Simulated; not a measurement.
# Simulated STM of Pd(110)-(3x1)-P, shortbridge site, part 2 of 3

Aim: Tersoff-Hamann images and vacuum spectra of Pd(110)-(3x1)-P, shortbridge site.

Plane-wave DFT, PBE, built-in PAW (the session's first sound run).

So far, work function, upper face (eV): step 2 (relaxing the slab) 4.88.

## Step 3: Band densities for the images

This step: plane-wave DFT, PBE, built-in PAW; Tersoff-Hamann images.

In the Tersoff-Hamann model the current follows the density of the states between the Fermi level and the bias, at the tip's place. That density is a faint tail, so the mesh is dense, empty bands are added and converged tightly, and narrow windows give the spectrum.

input.yaml reads:

```yaml
crystal:
  lattice:
    - [3.89, 0.0, 0.0]
    - [0.0, 8.2519361364, 0.0]
    - [0.0, 0.0, 24.599421235]
  atoms:
    - { symbol: Pd, position: [0.0, 1.7e-09, 0.3455365847] }
    - { symbol: Pd, position: [0.0, 0.3333333317, 0.3455365847] }
    - { symbol: Pd, position: [0.0, 0.6666666667, 0.3455365847] }
    - { symbol: Pd, position: [0.5, 0.1666666667, 0.4014453265] }
    - { symbol: Pd, position: [0.5, 0.5000000017, 0.4014453265] }
    - { symbol: Pd, position: [0.5, 0.8333333317, 0.4014453265] }
    - { symbol: Pd, position: [0.0, -0.000220152, 0.4596324625] }
    - { symbol: Pd, position: [0.0, 0.3335534853, 0.4596324625] }
    - { symbol: Pd, position: [0.0, 0.6666666667, 0.4588537262] }
    - { symbol: Pd, position: [0.5, 0.1666666667, 0.5177442226] }
    - { symbol: Pd, position: [0.5, 0.5008443416, 0.5186879484] }
    - { symbol: Pd, position: [0.5, 0.8324889917, 0.5186879484] }
    - { symbol: Pd, position: [0.0, -0.0066601463, 0.5737240353] }
    - { symbol: Pd, position: [0.0, 0.3399934796, 0.5737240353] }
    - { symbol: Pd, position: [0.0, 0.6666666667, 0.5727416855] }
    - { symbol: P, position: [0.0, 0.1666666667, 0.6390704363] }
kpoints:
  mp_grid: { grid: [16, 8, 1] }
hamiltonian:
  xc: pbe
scf:
  occupations: { method: fermi_dirac, width: 0.05 }
  convergence: { dr2_threshold: 1.0e-09 }
  n_extra_bands: 31
efield:
  axis: 3
  dipole_correction: true
  ramp_position: 0.97
  ramp_width: 0.06
output:
  band_densities:
    - { e_range: [-0.3, 0] }
    - { e_range: [-1.0, 0] }
    - { e_range: [-2.0, 0] }
    - { e_range: [0, 0.3] }
    - { e_range: [0, 1.0] }
    - { e_range: [0, 2.0] }
    - { e_range: [-2.0, -1.8] }
    - { e_range: [-1.8, -1.6] }
    - { e_range: [-1.6, -1.4] }
    - { e_range: [-1.4, -1.2] }
    - { e_range: [-1.2, -1.0] }
    - { e_range: [-1.0, -0.8] }
    - { e_range: [-0.8, -0.6] }
    - { e_range: [-0.6, -0.4] }
    - { e_range: [-0.4, -0.2] }
    - { e_range: [-0.2, 0.0] }
    - { e_range: [0.0, 0.2] }
    - { e_range: [0.2, 0.4] }
    - { e_range: [0.4, 0.6] }
    - { e_range: [0.6, 0.8] }
    - { e_range: [0.8, 1.0] }
    - { e_range: [1.0, 1.2] }
    - { e_range: [1.2, 1.4] }
    - { e_range: [1.4, 1.6] }
    - { e_range: [1.6, 1.8] }
    - { e_range: [1.8, 2.0] }
  band_residual_tolerance: 0.0001
  dos: { projected: true, e_range: [-5, 4] }
  write_potential: true
  write_density: true
  volumetric_format: npy
```

Run with:

```
> dft run input.yaml --threads 4 --pin off --max-ram 12288MiB --backend cpu --events-out ev --progress --plain --runs-dir out
```

Numbers of over 12 decimals in the logs are rounded to 6 here.

Output:

```text
[...]
Crystal: 16 atoms, lattice volume = 789.642 Å³
Basis set: ecut = 420 eV, 15493 PW (Γ)
Bands: 169, of which v1, the nominal top of the filled ones, is band 138 counted from 1 (137 counted from 0)
Symmetry: 4 space group operations
[...]
k-points: 45 of 128
[...]
SCF iter   1: F=—  HF=-105342.859138 eV  |F-HF|=—  |Δ(HF+E_count)|=         —  Δρ=5.53e-3  dr2=4.70e-1  ethr=1.77e-3  p=-0.023 e·Å  D=-5.16e-3 V/Å  ΔV_dip=0.13 eV  dr2_dipole=2.69e-3  V_vac-E_F(+/−)=4.78/4.65 eV  ⟨swp⟩=8.0  Hψ=34175  notcnv=0  defer=415
[...]
SCF iter  15: F=-105342.846740 eV  HF=-105342.846740 eV  |F-HF|=1.60e-10  |Δ(HF+E_count)|=   1.70e-9  Δρ=1.52e-7  dr2=4.04e-10  ethr=1.00e-12  p=-0.019 e·Å  D=-4.26e-3 V/Å  ΔV_dip=0.10 eV  dr2_dipole=4.70e-12  V_vac-E_F(+/−)=4.87/4.77 eV  ⟨swp⟩=21.7  Hψ=38660  notcnv=0
SCF 1 converged in 15 iterations: F = -105342.846740 eV  dr2 = 4.04e-10
[...]
WARN: The output density's exchange-correlation potential varies sharply where the density is thin. Do not read a vacuum level from v_tot or v_xc, or from such a field of the output density. On a cell that repeats whose density bears no net charge and no dipole along the vacuum's axis use v_es (v_loc + v_h of the components); under efield.dipole_correction with no amplitude use v_es + v_field, which holds any externa [...]
SCF converged after 15 iterations
Free energy (F): -105342.846740 eV
[...]
Internal energy: -105342.584311 eV  (E = F + TS)
E sigma→0 (E₀):  -105342.715526 eV
Entropy (-TS):   -0.262429 eV (-16.402 meV/atom)
Fermi energy:    2.358717 eV
Dipole field:    D = -0.004262 V/Å  (p = -0.018601 e·Å, saw-weighted, corrected)
Work function:   Φ+ = 4.8700 eV   Φ− = 4.7651 eV
[...]
--- Band table (eV; the first three rows and the last of 45) ---
  k-point 0: bands = [... 134 lower, 2.1665, 2.2144, 2.2389, 2.3903, 2.4744, 2.4967, 2.4988, 2.5471, ... 27 higher]
  k-point 1: bands = [... 134 lower, 2.2223, 2.3600, 2.3787, 2.4350, 2.4876, 2.5042, 2.5369, 2.6333, ... 27 higher]
  k-point 2: bands = [... 134 lower, 2.3039, 2.3373, 2.3810, 2.4151, 2.4403, 2.5185, 2.5622, 2.7274, ... 27 higher]
  k-point 44: bands = [... 134 lower, 2.3708, 2.3763, 2.4296, 2.4366, 2.5648, 2.7343, 2.8768, 3.1015, ... 27 higher]
--- Band densities, each state counted as filled ---
  window                                       electrons  max residual (eV)  cut levels
  e_range: [-0.3, 0]                           10.140625             3.1e-6           0
  e_range: [-1, 0]                             34.953125             3.1e-6           0
  e_range: [-2, 0]                             65.515625             3.1e-6           0
  e_range: [0, 0.3]                             6.078125             3.5e-5           0
  e_range: [0, 1]                              11.109375             3.8e-5           0
  e_range: [0, 2]                              15.718750             4.2e-5           0
  e_range: [-2, -1.8]                           6.406250             2.2e-6           0
  e_range: [-1.8, -1.6]                         5.281250             2.1e-6           0
  e_range: [-1.6, -1.4]                         5.828125             2.0e-6           0
  e_range: [-1.4, -1.2]                         6.796875             2.1e-6           0
  e_range: [-1.2, -1]                           6.250000             2.0e-6           0
  e_range: [-1, -0.8]                           6.328125             2.2e-6           0
  e_range: [-0.8, -0.6]                         7.265625             2.0e-6           0
  e_range: [-0.6, -0.4]                         7.656250             2.0e-6           0
  e_range: [-0.4, -0.2]                         6.765625             2.2e-6           0
  e_range: [-0.2, 0]                            6.937500             3.1e-6           0
  e_range: [0, 0.2]                             4.921875             2.6e-5           0
  e_range: [0.2, 0.4]                           2.093750             3.5e-5           0
  e_range: [0.4, 0.6]                           1.828125             3.4e-5           0
  e_range: [0.6, 0.8]                           1.140625             3.8e-5           0
  e_range: [0.8, 1]                             1.125000             3.3e-5           0
  e_range: [1, 1.2]                             0.921875             3.0e-5           0
  e_range: [1.2, 1.4]                           0.953125             4.2e-5           0
  e_range: [1.4, 1.6]                           1.093750             3.6e-5           0
  e_range: [1.6, 1.8]                           0.562500             3.1e-5           0
  e_range: [1.8, 2]                             1.078125             2.5e-5           0
```

Wall time 3.8 min (4 threads of Intel Xeon Platinum 8488C (Sapphire Rapids), shared host); peak memory 6.9 GiB.

This step gave:

```
energy at zero smearing        : -105342.7155 eV
work function, upper face      : 4.870 eV
dipole along the normal        : -0.01860 e·Å
decay constant at -0.3 V       : 1.287 Å⁻¹
decay constant at -1 V         : 1.311 Å⁻¹
decay constant at -2 V         : 1.346 Å⁻¹
decay constant at +0.3 V       : 1.255 Å⁻¹
decay constant at +1 V         : 1.196 Å⁻¹
decay constant at +2 V         : 1.102 Å⁻¹
step between the vacuum levels : 0.1049 eV
```

Tip height over the top atom over a1 and a2. Constant current at the density 2.156e-06 e/Å^3, sample bias +0.3 V.

Ten even steps from '0' (3.28 Å) to '9' (4.36 Å), each cell a mean:
```
666666666666666666666666666
555555555544444444555555555
444333333333333333333333344
222222222221111112222222222
111111111111000011111111111
000000000000000000000000000
000000000000000000000000000
000000000000000000000000000
000000000000000000000000000
111111111111100111111111111
222222222222211222222222222
444444333333333333333344444
555555555555444455555555555
666666666666666666666666666
888888777777777777777788888
999988888888888888888888999
999999999999988999999999999
999999999999999999999999999
999999999999999999999999999
999999999999888899999999999
999888888888888888888888899
888888777777777777777788888
```
Columns: a1 from 0 to 0.963; rows upwards: a2 from 0 to 0.967.

Tip height over the top atom over a1 and a2. Constant current at the density 2.096e-05 e/Å^3, sample bias +2 V.

Ten even steps from '_' (2.89 Å) to '@' (4.43 Å), each cell a mean:
```
####################****************##################
******************++++++++++++++++++++****************
++++++++++++================================++++++++++
------------------::::::::::::::::::::----------------
::::::::::::::............................::::::::::::
..............____________________________............
______________________________________________________
______________________________________________________
................________________________..............
::::::::::::::::........................::::::::::::::
--------------------::::::::::::::::------------------
++++++++++++++============================++++++++++++
******************++++++++++++++++++++****************
######################************####################
%%%%%%%%%%%%%%%%%%%%################%%%%%%%%%%%%%%%%%%
@@@@@@@@@@@@@@%%%%%%%%%%%%%%%%%%%%%%%%%%%%@@@@@@@@@@@@
@@@@@@@@@@@@@@@@@@@@@@%%%%%%%%%%%%@@@@@@@@@@@@@@@@@@@@
@@@@@@@@@@@@@@@@@@@@@@@@@@@@@@@@@@@@@@@@@@@@@@@@@@@@@@
@@@@@@@@@@@@@@@@@@@@@@@@@@@@@@@@@@@@@@@@@@@@@@@@@@@@@@
@@@@@@@@@@@@@@@@@@@@@@%%%%%%%%%%%%@@@@@@@@@@@@@@@@@@@@
@@@@@@@@@@@@%%%%%%%%%%%%%%%%%%%%%%%%%%%%%%%%@@@@@@@@@@
%%%%%%%%%%%%%%%%%%%%################%%%%%%%%%%%%%%%%%%
```
Columns: a1 from 0 to 0.963; rows upwards: a2 from 0 to 0.967.

Tip height over the top atom over a1 and a2. Constant current at the density 7.695e-07 e/Å^3, sample bias -0.3 V.

Ten even steps from '_' (3.10 Å) to '@' (4.36 Å), each cell a mean:
```
##################********************################
**************++++++++++++++++++++++++++++************
======================================================
------------------::::::::::::::::::::----------------
::::::::::::::............................::::::::::::
................________________________..............
......____________________________________________....
......____________________________________________....
................________________________..............
::::::::::::::............................::::::::::::
--------------------::::::::::::::::------------------
++++++++++====================================++++++++
****************++++++++++++++++++++++++**************
####################****************##################
%%%%%%%%%%%%%%%%%%%%################%%%%%%%%%%%%%%%%%%
@@@@@@@@@@@@%%%%%%%%%%%%%%%%%%%%%%%%%%%%%%%%@@@@@@@@@@
@@@@@@@@@@@@@@@@@@@@@@@@@@%%%%@@@@@@@@@@@@@@@@@@@@@@@@
@@@@@@@@@@@@@@@@@@@@@@@@@@@@@@@@@@@@@@@@@@@@@@@@@@@@@@
@@@@@@@@@@@@@@@@@@@@@@@@@@@@@@@@@@@@@@@@@@@@@@@@@@@@@@
@@@@@@@@@@@@@@@@@@@@@@@@%%%%%%%%@@@@@@@@@@@@@@@@@@@@@@
@@@@@@@@@@@@%%%%%%%%%%%%%%%%%%%%%%%%%%%%%%%%@@@@@@@@@@
%%%%%%%%%%%%%%%%%%%%################%%%%%%%%%%%%%%%%%%
```
Columns: a1 from 0 to 0.963; rows upwards: a2 from 0 to 0.967.

Tip height over the top atom over a1 and a2. Constant current at the density 3.611e-06 e/Å^3, sample bias -2 V.

Ten even steps from '0' (3.09 Å) to '9' (4.41 Å), each cell a mean:
```
777777666666666666666677777
666655555555444455555555666
444444444333333333344444444
333332222222222222222223333
222211111111111111111111222
111111000000000000000011111
000000000000000000000000000
000000000000000000000000000
111111000000000000000011111
222211111111111111111111222
333332222222222222222223333
444444444433333333444444444
666665555555444455555556666
777777666666666666666677777
888888877777777777777888888
999998888888777788888889999
999999999888888888899999999
999999999988888888999999999
999999999988888888999999999
999999998888888888889999999
999998888888777788888889999
888888877777777777777888888
```
Columns: a1 from 0 to 0.963; rows upwards: a2 from 0 to 0.967.

Density over a1 and a2. Constant height 4 Å over the top atom, sample bias -1 V.

Ten even steps from '0' (0.31 × 1e-6 e/Å³) to '9' (7.23 × 1e-6 e/Å³), each cell a mean:
```
333333222222222222222233333
222221111111111111111112222
111111111000000000011111111
000000000000000000000000000
000000000000000000000000000
000000000000000000000000000
000000000000000000000000000
000000000000000000000000000
000000000000000000000000000
000000000000000000000000000
000000000000000000000000000
111111111100000000111111111
222222111111111111111122222
333333322222222222222333333
555554444433333333444445555
777666655554444445555666677
888887776665555556667778888
999998877766666666777889999
999998877766666666777889999
888887776665555556667778888
777666655544444444555666677
555544444333333333344444555
```
Columns: a1 from 0 to 0.963; rows upwards: a2 from 0 to 0.967.

Local density of states 4 A over the top atom against energy, zero at the Fermi level; values in e/(Å³ eV):

| energy (eV) | mean over the cell | over P (atom 16) | over Pd (atom 13) |
| --- | --- | --- | --- |
| -1.90 | 9.6e-7 | 3.8e-6 | 1.7e-6 |
| -1.70 | 1.2e-6 | 4.7e-6 | 2.2e-6 |
| -1.50 | 1.4e-6 | 5.2e-6 | 2.4e-6 |
| -1.30 | 1.4e-6 | 4.7e-6 | 2.5e-6 |
| -1.10 | 1.3e-6 | 5.0e-6 | 2.4e-6 |
| -0.90 | 1.8e-6 | 6.0e-6 | 3.0e-6 |
| -0.70 | 3.2e-6 | 1.0e-5 | 4.8e-6 |
| -0.50 | 2.0e-6 | 6.3e-6 | 3.4e-6 |
| -0.30 | 1.8e-6 | 5.5e-6 | 2.9e-6 |
| -0.10 | 3.0e-6 | 8.5e-6 | 4.6e-6 |
| 0.10 | 6.4e-6 | 1.8e-5 | 9.2e-6 |
| 0.30 | 1.1e-5 | 2.9e-5 | 1.6e-5 |
| 0.50 | 1.6e-5 | 4.5e-5 | 2.6e-5 |
| 0.70 | 9.2e-6 | 2.4e-5 | 1.4e-5 |
| 0.90 | 6.9e-6 | 2.1e-5 | 1.1e-5 |
| 1.10 | 6.4e-6 | 2.0e-5 | 1.1e-5 |
| 1.30 | 6.2e-6 | 1.9e-5 | 1.1e-5 |
| 1.50 | 1.4e-5 | 3.7e-5 | 2.2e-5 |
| 1.70 | 1.1e-5 | 2.9e-5 | 1.8e-5 |
| 1.90 | 1.8e-5 | 5.6e-5 | 3.1e-5 |

States from -1 to 0 eV. Table of planar mean of the window's density by height over the top atom:

| height over the top atom (Å) | planar mean of the window's density (e/Å³) |
| --- | --- |
| 1.50 | 0.00150 |
| 1.75 | 8.1e-4 |
| 2.00 | 4.3e-4 |
| 2.25 | 2.3e-4 |
| 2.50 | 1.2e-4 |
| 2.75 | 6.2e-5 |
| 3.00 | 3.2e-5 |
| 3.25 | 1.7e-5 |
| 3.50 | 8.7e-6 |
| 3.75 | 4.5e-6 |
| 4.00 | 2.3e-6 |
| 4.25 | 1.2e-6 |
| 4.50 | 6.3e-7 |
| 4.75 | 3.3e-7 |
| 5.00 | 1.7e-7 |
| 5.25 | 9.0e-8 |
| 5.50 | 4.7e-8 |
| 5.75 | 2.5e-8 |
| 6.00 | 1.3e-8 |
| 6.25 | 6.8e-9 |
| 6.50 | 3.6e-9 |
| 6.75 | 1.9e-9 |
| 7.00 | 1.0e-9 |

Projected DOS per atom over height of the atomic layer and energy from the Fermi level. Layers: Pd3 Pd3 Pd3 Pd3 Pd3 P from below.

Ten even steps from '0' (0.01 states/eV) to '9' (3.06 states/eV), each cell a mean:
```
000000
000000
000000
000000
000000
000000
000002
000003
000016
555423
976641
975852
856652
845451
866761
767681
565562
694771
254551
267551
158553
012254
```
Columns: height of the atomic layer (Å) from 8.5 to 15.7 (not evenly spaced); rows upwards: energy from the Fermi level (eV) from -4.97 to 3.92.

Band density in the cb plane at fractional x = 0.000, with atoms of Pd and P within 0.2 Å of it.

Ten steps, logarithmic in the rise over the least value, from '0' (0.00 Å⁻³) to '9' (0.54 Å⁻³), each cell a mean:
```
13589985125898631135753110000000000000000000
12467763113687421124542100000000000000000000
01234431001343200012221000000000000000000000
01111210000121100011110000000000000000000000
01234531002454210023431100000000000000000000
12468863124787530246754210000000000000000000
13689985137999841478886420000000000000000000
24689985137999851478987420000000000000000000
13578864125798530256864310000000000000000000
01245542002465310124532100000000000000000000
01111210000121100011110000000000000000000000
01223321001233100011221000000000000000000000
12467753113676420024542100000000000000000000
13589985125898631135753110000000000000000000
13689985126898741135753111000000000000000000
13579974114798631135641112110000000000000000
12356652012576410023421122210000000000000000
01123321001232100011111111221000000000000000
01122221001222100001111101221000000000000000
12356642002565310023321122211000000000000000
13578974114798531135641122110000000000000000
13689985126898741145753111100000000000000000
```
Columns run along c (16.0 Å, from fractional 0.28 to 0.93 of the cell), rows up along b (8.3 Å). Atoms in or near the plane, at fractional coordinates: Pd at (0.35, 0.00), Pd at (0.35, 0.33), Pd at (0.35, 0.67), Pd at (0.46, 0.00), Pd at (0.46, 0.33), Pd at (0.46, 0.67), Pd at (0.57, 0.99), Pd at (0.57, 0.34), Pd at (0.57, 0.67), P at (0.64, 0.17).

Band density in the cb plane at fractional x = 0.000, with atoms of Pd and P within 0.2 Å of it.

Ten steps, logarithmic in the rise over the least value, from '0' (0.0 Å⁻³) to '9' (1.8 Å⁻³), each cell a mean:
```
13689985225888641145775210000000000000000000
12467763114676421125653210000000000000000000
01233331001333210012321100000000000000000000
01122210001111100011111100000000000000000000
01344432002444310134443110000000000000000000
12577764124777521357875310000000000000000000
13689985226898731479986420000000000000000000
13689985236898731489997420000000000000000000
13578874125787521367875310000000000000000000
11344442012454310134543210000000000000000000
01122210001111100011211100000000000000000000
01233321001232110012221100000000000000000000
12466753113566421124653210000000000000000000
13689985225888631135774210000000000000000000
14699996226898741257764211100000000000000000
13688875215788631246752222110000000000000000
12456653113565420124431222221000000000000000
01223221001222100011111112321000000000000000
01222221001222100011111112321000000000000000
12355542112455310123421222221000000000000000
13578874114787631146652222210000000000000000
14699996226888741257754211100000000000000000
```
Columns run along c (16.0 Å, from fractional 0.28 to 0.93 of the cell), rows up along b (8.3 Å). Atoms in or near the plane, at fractional coordinates: Pd at (0.35, 0.00), Pd at (0.35, 0.33), Pd at (0.35, 0.67), Pd at (0.46, 0.00), Pd at (0.46, 0.33), Pd at (0.46, 0.67), Pd at (0.57, 0.99), Pd at (0.57, 0.34), Pd at (0.57, 0.67), P at (0.64, 0.17).

Band density in the cb plane at fractional x = 0.000, with atoms of Pd and P within 0.2 Å of it.

Ten steps, logarithmic in the rise over the least value, from '0' (0.0 Å⁻³) to '9' (3.2 Å⁻³), each cell a mean:
```
13689985236888741246875311000000000000000000
12467764224676531135664210000000000000000000
11344432012343210113432110000000000000000000
01233211001222100112222100000000000000000000
12345442112444310134443210000000000000000000
12577874224777521367775310000000000000000000
13689985236898732479996420000000000000000000
13689985236898732489997420000000000000000000
13578874225787631368875310000000000000000000
12355542113454311234553210000000000000000000
01233211001222100112222100000000000000000000
01334321002333210013332110000000000000000000
12467763124666421125654210000000000000000000
13689985235888641246875311000000000000000000
13689985336898741267864221100000000000000000
13588985225888631257753222210000000000000000
12466653113565420134532222321000000000000000
01233321001232210011212212321000000000000000
01233321001222110011112112321000000000000000
12456543113555420124432222321000000000000000
13588875225788631257752222210000000000000000
13689985336898741268864221100000000000000000
```
Columns run along c (16.0 Å, from fractional 0.28 to 0.93 of the cell), rows up along b (8.3 Å). Atoms in or near the plane, at fractional coordinates: Pd at (0.35, 0.00), Pd at (0.35, 0.33), Pd at (0.35, 0.67), Pd at (0.46, 0.00), Pd at (0.46, 0.33), Pd at (0.46, 0.67), Pd at (0.57, 0.99), Pd at (0.57, 0.34), Pd at (0.57, 0.67), P at (0.64, 0.17).

By hand: a state at energy E under a flat barrier decays with κ = 0.512 √(barrier in eV) Å⁻¹. For the window at +0.3 V the mean barrier is 4.87 − (+0.15) = 4.72 eV, so κ = 1.11 Å⁻¹ for states at the zone centre; the fit gives 1.25 Å⁻¹. It is larger, as for states with momentum along the surface, which decay faster.

Over the biases and setpoints the corrugation runs from 1.1 to 1.6 Å.

(Part 2 of 3 ends here.)

[Logs are printed without paths, hosts, clocks, repeated set-up lines and the standing remarks that a program may print on its own settings, such as how far it seeks lower states.]

[Hosts, paths, dates, database ids (printed as entryN), source tags and the programs' standing remarks are cut or masked in the printed files.]
